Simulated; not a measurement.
Two G0W0 runs on WSTe/WSTe (multilayer of trigonal-prismatic sheets).

The cell holds 6 atoms: 2 W, 2 S and 2 Te. Cell: a = 3.325 Å, b = 3.325 Å, c = 43.000 Å, α = 90.0°, β = 90.0°, γ = 120.0°. Regions: layer 1 (WSTe), 3 atoms (1 W, 1 S and 1 Te); layer 2 (WSTe), 3 atoms (1 W, 1 S and 1 Te). Vacuum lies along c.

```xyz
6
Lattice="3.3251 0.0000 0.0000 -1.6625 2.8796 0.0000 0.0000 0.0000 43.0000" Properties=species:S:1:pos:R:3
W     0.0000    1.9197   18.4758
S     1.6625    0.9599   19.9644
Te    1.6625    0.9599   16.5571
W     1.6625    0.9599   24.9542
S     0.0000    1.9197   26.4429
Te    0.0000    1.9197   23.0332
```

The structure was relaxed with PBE-D3(BJ). The runs that relaxed it are not among those shown. Spin-orbit coupling is left out unless a run names it.

The first (start PBE, 6×6×1 mesh, 489 empty bands, screening to 65 eV, PAW set soft_1 files; 4 threads of Arm Neoverse V2, shared host) gave, on its mesh: starting gap 0.15 eV, G0W0 gap 0.62 eV, mean of 1 + 4πα/V (set by the cell height) 4.38, 9 min.

The second changes empty bands from 489 to 201 and screening cutoff (eV) from 65.0 to 36. What does it give?

It gave: starting gap 0.15 eV, G0W0 gap 0.62 eV, mean of 1 + 4πα/V (set by the cell height) 4.41, 1.8 min. The G0W0 gap moves by −0.003 eV, +0.0001 eV from the start and −0.003 eV from the correction. Σc changes by +0.30 eV at the valence top and +0.29 eV at the conduction bottom, and Σx − Vxc between them by +0.00 eV.

Limits: not at the basis limit; model gap, bands may invert with spin-orbit coupling; coarse mesh for a sheet; no spin-orbit coupling.

[Paths, hosts, dates, memory and timing lines, banners, echoed tables and standing remarks are left out of the program output.]

[Logs are printed without paths, hosts, clocks, repeated set-up lines and the standing remarks that a program may print on its own settings, such as how far it seeks lower states.]

[Runs of the session that timed out or met a known fault of the program may be left out.]

[Cells called generated may have been cut or substituted from an entry of the Crystallography Open Database or the Materials Project.]

[Hosts, paths, dates, database ids (printed as entryN), source tags and the programs' standing remarks are cut or masked in the printed files.]
